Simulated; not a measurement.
# Simulated STM of Fe monolayer on V(100), started antiferromagnetic, part 3 of 4

What would an STM show on Fe monolayer on V(100), started antiferromagnetic at several biases?

Plane-wave DFT, PBE, built-in PAW (the session's first sound run).

So far, work function, upper face (eV): step 2 (relaxing the slab) 4.13.

In doubt: warnings of the run leave room for a lower electronic state, so energies may not be the lowest and differences between runs may mislead.

## Step 3: Band densities for the images (continued)

Level of this step: plane-wave DFT, PBE, built-in PAW; Tersoff-Hamann images.

Projected DOS per atom over height of the atomic layer and energy from the Fermi level. Layers: V2 V2 V2 V2 V2 Fe2 from below.

Values in states/eV, 22 rows by 6 columns, each cell a mean:
```
1.13 2.34 2.85 2.58 2.16 0.62
2.00 1.41 1.13 1.58 2.65 1.52
3.25 1.57 1.07 1.00 2.84 1.81
1.11 0.56 0.38 0.48 0.74 0.81
2.08 0.67 0.61 0.75 0.93 1.16
4.37 1.23 0.92 1.28 1.13 1.58
2.07 0.93 0.90 1.92 1.18 1.95
1.76 0.97 1.33 1.37 0.92 1.85
2.10 1.50 2.05 1.59 0.98 2.63
1.97 2.15 2.29 1.50 0.98 2.79
1.80 1.76 1.50 1.50 1.79 2.43
1.48 1.46 0.90 1.15 1.07 2.40
0.74 1.00 0.75 0.96 1.61 3.95
1.69 1.78 1.47 1.12 1.29 1.59
0.93 1.25 1.39 1.24 1.23 1.72
0.35 0.73 0.78 0.89 1.24 1.72
0.35 0.59 0.69 0.96 1.17 1.08
0.30 0.31 0.38 0.53 0.53 0.44
0.20 0.22 0.24 0.28 0.30 0.24
0.11 0.21 0.16 0.16 0.24 0.15
0.09 0.17 0.14 0.15 0.21 0.13
0.09 0.16 0.12 0.13 0.19 0.12
```
Columns: height of the atomic layer (Å) from 8.5 to 15.6 (not evenly spaced); rows upwards: energy from the Fermi level (eV) from -4.97 to 2.1.

Site moment by atom:

| atom | site moment (μB) |
| --- | --- |
| V1 | 0.00 |
| V2 | 0.00 |
| V3 | -0.02 |
| V4 | 0.02 |
| V5 | 0.00 |
| V6 | 0.00 |
| V7 | 0.24 |
| V8 | -0.24 |
| V9 | 0.00 |
| V10 | 0.00 |
| Fe11 | 1.06 |
| Fe12 | -1.06 |

Spin density in the ca plane at fractional y = 0.000, with atoms of V and Fe within 0.2 Å of it.

Values in units of 1e-1 e/Å³, 6 rows by 16 columns, each cell a mean:
```
 0.0  0.0  0.0 -0.1  0.0  0.6  0.7  0.0  5.3  1.5  0.1  0.0  0.0  0.0  0.0  0.0
 0.0  0.1  0.0  0.0  0.0  0.1  0.1 -0.2  0.1  0.1  0.0  0.0  0.0  0.0  0.0  0.0
 0.0  0.0  0.0  0.0  0.0  0.0  0.0 -0.1  0.0  0.0  0.0  0.0  0.0  0.0  0.0  0.0
 0.0  0.1  0.0  0.0  0.0  0.0  0.0 -0.2  0.0  0.0  0.0  0.0  0.0  0.0  0.0  0.0
 0.0  0.0  0.0  0.0  0.0  0.2  0.2 -0.1  0.3  0.2  0.0  0.0  0.0  0.0  0.0  0.0
 0.0  0.0  0.0 -0.1  0.0  0.7  1.0  0.1  9.8  2.5  0.1  0.0  0.0  0.0  0.0  0.0
```
Columns run along c (16.0 Å, from fractional 0.29 to 0.94 of the cell), rows up along a (4.3 Å). Atoms in or near the plane, at fractional coordinates: V at (0.35, 0.50), V at (0.41, 0.00), V at (0.47, 0.50), V at (0.53, 0.00), V at (0.59, 0.50), Fe at (0.64, 0.00).

Band density in the ca plane at fractional y = 0.000, with atoms of V and Fe within 0.2 Å of it.

Ten steps, logarithmic in the rise over the least value, from '0' (0.00 Å⁻³) to '9' (0.22 Å⁻³), each cell a mean:
```
01111124552122368741026985210000000000000000
11111123222112356532113553210000000000000000
11122221111111233332111221100000000000000000
12345431111222222223332110000000000000000000
12467641002455211124664100000000000000000000
23478752001565211124764100000000000000000000
12356531002344221224553100000000000000000000
11233321111112222233222111000000000000000000
11112222111112244432112332100000000000000000
11111124442112367641015774210000000000000000
01111115652122368731027996310000000000000000
```
Columns run along c (16.0 Å, from fractional 0.29 to 0.94 of the cell), rows up along a (4.3 Å). Atoms in or near the plane, at fractional coordinates: V at (0.35, 0.50), V at (0.41, 0.00), V at (0.47, 0.50), V at (0.53, 0.00), V at (0.59, 0.50), Fe at (0.64, 0.00).

Band density in the ca plane at fractional y = 0.000, with atoms of V and Fe within 0.2 Å of it.

Ten steps, logarithmic in the rise over the least value, from '0' (0.0 Å⁻³) to '9' (1.2 Å⁻³), each cell a mean:
```
00001125653112367631026886210000000000000000
00011123332222345531113443210000000000000000
11112222122222223322112221100000000000000000
12244432112344322223332110000000000000000000
12467642112565311224664100000000000000000000
13578752111576211124764100000000000000000000
12356532112455322224553100000000000000000000
11223321112223222222222111000000000000000000
01111222222222234331112332100000000000000000
00011124543222356631025775210000000000000000
00000015652112368731027996310000000000000000
```
Columns run along c (16.0 Å, from fractional 0.29 to 0.94 of the cell), rows up along a (4.3 Å). Atoms in or near the plane, at fractional coordinates: V at (0.35, 0.50), V at (0.41, 0.00), V at (0.47, 0.50), V at (0.53, 0.00), V at (0.59, 0.50), Fe at (0.64, 0.00).

By hand: a state at energy E under a flat barrier decays with κ = 0.512 √(barrier in eV) Å⁻¹. For the window at +0.05 V the mean barrier is 4.10 − (+0.03) = 4.07 eV, so κ = 1.03 Å⁻¹ for states at the zone centre; the fit gives 1.19 Å⁻¹. It is larger, as for states with momentum along the surface, which decay faster.

Over the biases and setpoints the corrugation runs from 0.0014 to 0.25 Å.

## Step 4: The same run with other settings

A run with a changed input: it repeats the earlier run that gave the images with kpoints.mp_grid.grid from [14, 14, 1] to [4, 4, 1]; its output block differs too.

File input.yaml:

```yaml
crystal:
  lattice:
    - [4.2709249584, 0.0, 0.0]
    - [0.0, 4.2709249584, 0.0]
    - [0.0, 0.0, 24.4256470588]
  atoms:
    - { symbol: V, position: [0.0, 0.5, 0.3479948752] }
    - { symbol: V, position: [0.5, 0.0, 0.3479948752] }
    - { symbol: V, position: [0.0, 0.0, 0.4098151413] }
    - { symbol: V, position: [0.5, 0.5, 0.4098151413] }
    - { symbol: V, position: [0.0, 0.5, 0.4690059831] }
    - { symbol: V, position: [0.5, 0.0, 0.4690059831] }
    - { symbol: V, position: [0.0, 0.0, 0.529196768] }
    - { symbol: V, position: [0.5, 0.5, 0.5291949852] }
    - { symbol: V, position: [0.0, 0.5, 0.5930190112] }
    - { symbol: V, position: [0.5, 0.0, 0.5930190112] }
    - { symbol: Fe, position: [0.0, 0.0, 0.6388722532], spin: 3.0 }
    - { symbol: Fe, position: [0.5, 0.5, 0.638871407], spin: -3.0 }
magnetization:
  spin_polarized: true
kpoints:
  mp_grid: { grid: [4, 4, 1] }
hamiltonian:
  xc: pbe
scf:
  occupations: { method: fermi_dirac, width: 0.05 }
  convergence: { dr2_threshold: 1.0e-09 }
  n_extra_bands: 25
efield:
  axis: 3
  dipole_correction: true
  ramp_position: 0.97
  ramp_width: 0.06
output:
  band_densities: [{ e_range: [-0.4, 0] }, { e_range: [0, 0.4] }]
  write_potential: true
  write_density: true
  volumetric_format: npy
```

The run is started by

```sh
$ dft run input.yaml --threads 4 --pin off --max-ram 6144MiB --backend cpu --events-out ev --progress --plain --runs-dir out
```

Numbers of over 12 decimals in the logs are rounded to 6 here.

The log of the run:

```text
[...]
Crystal: 12 atoms, lattice volume = 445.543 Å³
Basis set: ecut = 420 eV, 8665 PW (Γ)
Bands: 106, of which v1, the nominal top of the filled ones, is band 81 counted from 1 (80 counted from 0)
Symmetry: 8 space group operations
k-points: 6 of 16
[...]
Starting moments: Σ|m| = 6 μB on 2 of 12 sites
[...]
SCF iter   1: F=—  HF=-38094.568141 eV  |F-HF|=—  |Δ(HF+E_count)|=         —  Δρ=5.04e-2 (↑5.04e-2 ↓5.03e-2)  dr2=2.48e2  dr2_m=2.20e0  M=-0.001 μB ∫|m|=4.470 μB  β_m=0.30  ethr=3.10e-3  p=-0.000 e·Å  D=-1.79e-6 V/Å  ΔV_dip=0.00 eV  dr2_dipole=7.52e0  V_vac-E_F(+/−)=9.07/9.07 eV  ⟨swp⟩=9.0  Hψ=5946  notcnv=0
[...]
SCF iter  32: F=-38079.328827 eV  HF=-38079.328827 eV  |F-HF|=6.55e-11  |Δ(HF+E_count)|=  4.37e-11  Δρ=6.99e-8 (↑5.72e-8 ↓6.99e-8)  dr2=5.86e-11  dr2_m=4.12e-12  M=0.000 μB ∫|m|=3.560 μB  ethr=1.00e-12  p=-0.029 e·Å  D=-1.18e-2 V/Å  ΔV_dip=0.29 eV  dr2_dipole=2.82e-12  V_vac-E_F(+/−)=4.13/3.84 eV  ⟨swp⟩=14.6  Hψ=5187  notcnv=0
SCF 1 converged in 32 iterations: F = -38079.328827 eV  dr2 = 5.86e-11
[...]
Symmetry: 4 space group operations
k-points: 9 of 16
[...]
SCF iter  18: F=-38079.476391 eV  HF=-38079.476391 eV  |F-HF|=7.28e-11  |Δ(HF+E_count)|=  1.16e-10  Δρ=3.43e-9 (↑3.33e-9 ↓3.43e-9)  dr2=6.61e-13  dr2_m=4.98e-15  M=0.000 μB ∫|m|=7.762 μB  ethr=1.00e-12  p=-0.030 e·Å  D=-1.22e-2 V/Å  ΔV_dip=0.30 eV  dr2_dipole=1.38e-13  V_vac-E_F(+/−)=4.12/3.82 eV  ⟨swp⟩=1.0  Hψ=3909  notcnv=0
SCF 2 converged in 18 iterations: F = -38079.476391 eV  dr2 = 6.61e-13
[...]
SCF iter   2: F=-38079.476391 eV  HF=-38079.476391 eV  |F-HF|=2.18e-11  |Δ(HF+E_count)|=  1.09e-10  Δρ=2.05e-9 (↑2.02e-9 ↓2.05e-9)  dr2=3.08e-13  dr2_m=2.11e-16  M=0.000 μB ∫|m|=7.762 μB  ethr=1.00e-12  p=-0.030 e·Å  D=-1.22e-2 V/Å  ΔV_dip=0.30 eV  dr2_dipole=7.79e-14  V_vac-E_F(+/−)=4.12/3.82 eV  ⟨swp⟩=14.4  Hψ=5318  notcnv=0
SCF 3 converged in 2 iterations: F = -38079.476391 eV  dr2 = 3.08e-13
[...]
SCF iter   4: F=—  HF=-38079.632797 eV  |F-HF|=—  |Δ(HF+E_count)|=   3.20e-2  Δρ=1.13e-4 (↑6.48e-5 ↓1.13e-4)  dr2=3.07e-4  dr2_m=8.18e-6  M=3.378 μB ∫|m|=10.560 μB  ethr=6.17e-7  p=-0.035 e·Å  D=-1.41e-2 V/Å  ΔV_dip=0.34 eV  dr2_dipole=5.00e-5  V_vac-E_F(+/−)=4.17/3.83 eV  ⟨swp⟩=1.9  Hψ=6488  notcnv=0
this SCF's setup event announced max_iter 4: a cap that the engine derives, which gives way to 148 iterations because this look along open shells stands lower than the state that it set out from. From here on the SCF can send more iterations than it announced.
SCF iter   5: F=—  HF=-38079.632783 eV  |F-HF|=—  |Δ(HF+E_count)|=   1.41e-5  Δρ=2.32e-5 (↑2.32e-5 ↓1.26e-5)  dr2=9.35e-6  dr2_m=2.72e-7  M=3.376 μB ∫|m|=10.559 μB  ethr=2.22e-7  p=-0.035 e·Å  D=-1.42e-2 V/Å  ΔV_dip=0.35 eV  dr2_dipole=2.48e-6  V_vac-E_F(+/−)=4.18/3.83 eV  ⟨swp⟩=1.0  Hψ=4112  notcnv=0
[...]
SCF iter  14: F=-38079.632782 eV  HF=-38079.632782 eV  |F-HF|=8.00e-11  |Δ(HF+E_count)|=  5.82e-11  Δρ=4.34e-8 (↑2.11e-8 ↓4.34e-8)  dr2=1.48e-10  dr2_m=1.24e-12  M=3.377 μB ∫|m|=10.560 μB  ethr=1.00e-12  p=-0.035 e·Å  D=-1.42e-2 V/Å  ΔV_dip=0.35 eV  dr2_dipole=6.43e-11  V_vac-E_F(+/−)=4.17/3.83 eV  ⟨swp⟩=1.0  Hψ=3889  notcnv=0
SCF 4 converged in 14 iterations: F = -38079.632782 eV  dr2 = 1.48e-10
[...]
SCF converged after 2 iterations
Stability not told: the SCF's own minimisation came to no verdict on its close; the lowest value that the minimisation read is 1.9e-1 (residual 1.4e-1): no lower mode is shown, and none is ruled out
Magnetization: 0.0002 μB (81.0001 up, 80.9999 down)
Absolute magnetization: 7.8252 μB (∫|ρ↑−ρ↓|, with the PAW one-centre terms)
[...]
Per-site moments (μB) at R_I (Å): [(-1.556988, 1.078851), (1.556992, 1.078851), (-0.043608, 1.063775), (0.043595, 1.063775), (0.169551, 1.063775), (-0.169576, 1.063775), (0.310477, 1.069456), (-0.310421, 1.069446), (0.020315, 0.994676), (-0.020366, 0.994676), (1.115213, 0.994680), (-1.114991, 0.994676)]
Free energy (F): -38079.476391 eV
[...]
Internal energy: -38079.338655 eV  (E = F + TS)
E sigma→0 (E₀):  -38079.407523 eV
Entropy (-TS):   -0.137736 eV (-11.478 meV/atom)
Fermi energy:    3.549261 eV
Dipole field:    D = -0.012153 V/Å  (p = -0.029923 e·Å, saw-weighted, corrected)
Work function:   Φ+ = 4.1208 eV   Φ− = 3.8239 eV
[...]
--- Band table (eV; the first three rows and the last of 18) ---
  k-point 0 ↑: bands = [... 77 lower, 3.3780, 3.5212, 3.8084, 3.8215, 3.8792, 3.8916, 3.9561, 3.9766, ... 21 higher]
  k-point 1 ↑: bands = [... 77 lower, 3.2442, 3.2628, 3.3738, 3.4369, 3.5044, 3.8012, 3.8516, 3.9919, ... 21 higher]
  k-point 2 ↑: bands = [... 77 lower, 2.9159, 2.9568, 3.0585, 3.1975, 3.2013, 3.5616, 3.6542, 3.7198, ... 21 higher]
  k-point 8 ↓: bands = [... 77 lower, 3.4946, 3.5612, 3.7690, 3.7821, 3.7940, 3.9281, 4.1601, 4.2409, ... 21 higher]
--- Band densities, each state counted as filled ---
  window                                       electrons  max residual (eV)  cut levels
  e_range: [-0.4, 0]                 4.312500 + 4.312500             2.1e-6           0
  e_range: [0, 0.4]                  3.312500 + 3.312500             2.0e-6           0
```

Wall time 4.8 min (4 threads of Intel Xeon 6975P-C (Granite Rapids), shared host); peak memory 2.4 GiB.

| quantity | this run | earlier run | difference |
| --- | --- | --- | --- |
| work function, upper face (eV) | 4.121 | 4.099 | 0.021 |
| work function, lower face (eV) | 3.824 | 3.868 | -0.044 |
| dipole along the normal (e·Å) | -0.02992 | -0.02336 | -0.0066 |
| total moment (μB) | 1.76e-4 | -0.001393 | 0.0016 |
| decay constant at -0.4 V (Å⁻¹) | 1.078 | 1.060 | 0.017 |
| corrugation at -0.4 V, setpoint from 3 Å (Å) | 0.06484 | 0.09716 | -0.032 |
| corrugation at -0.4 V, setpoint from 3 Å, polarised tip (Å) | 0.1429 | 0.1608 | -0.018 |
| decay constant at +0.4 V (Å⁻¹) | 1.016 | 1.019 | -0.0033 |
| corrugation at +0.4 V, setpoint from 3 Å (Å) | 0.1109 | 0.1305 | -0.020 |

What moves beyond 0.01 in its unit (for the dipole 0.5 % and 5e-5 e·Å, for corrugations under 0.1 Å a tenth of their size): dipole along the normal (-0.00657 e·Å), work function, lower face (-0.0436 eV), corrugation at -0.4 V, setpoint from 3 Å (-0.0323 Å), work function, upper face (+0.0215 eV) and corrugation at +0.4 V, setpoint from 3 Å (-0.0196 Å), among others.

The change shows in the results, which are not taken further.

[end of part 3 of 4]

[Logs are printed without paths, hosts, clocks, repeated set-up lines and the standing remarks that a program may print on its own settings, such as how far it seeks lower states.]

[Hosts, paths, dates, database ids (printed as entryN), source tags and the programs' standing remarks are cut or masked in the printed files.]
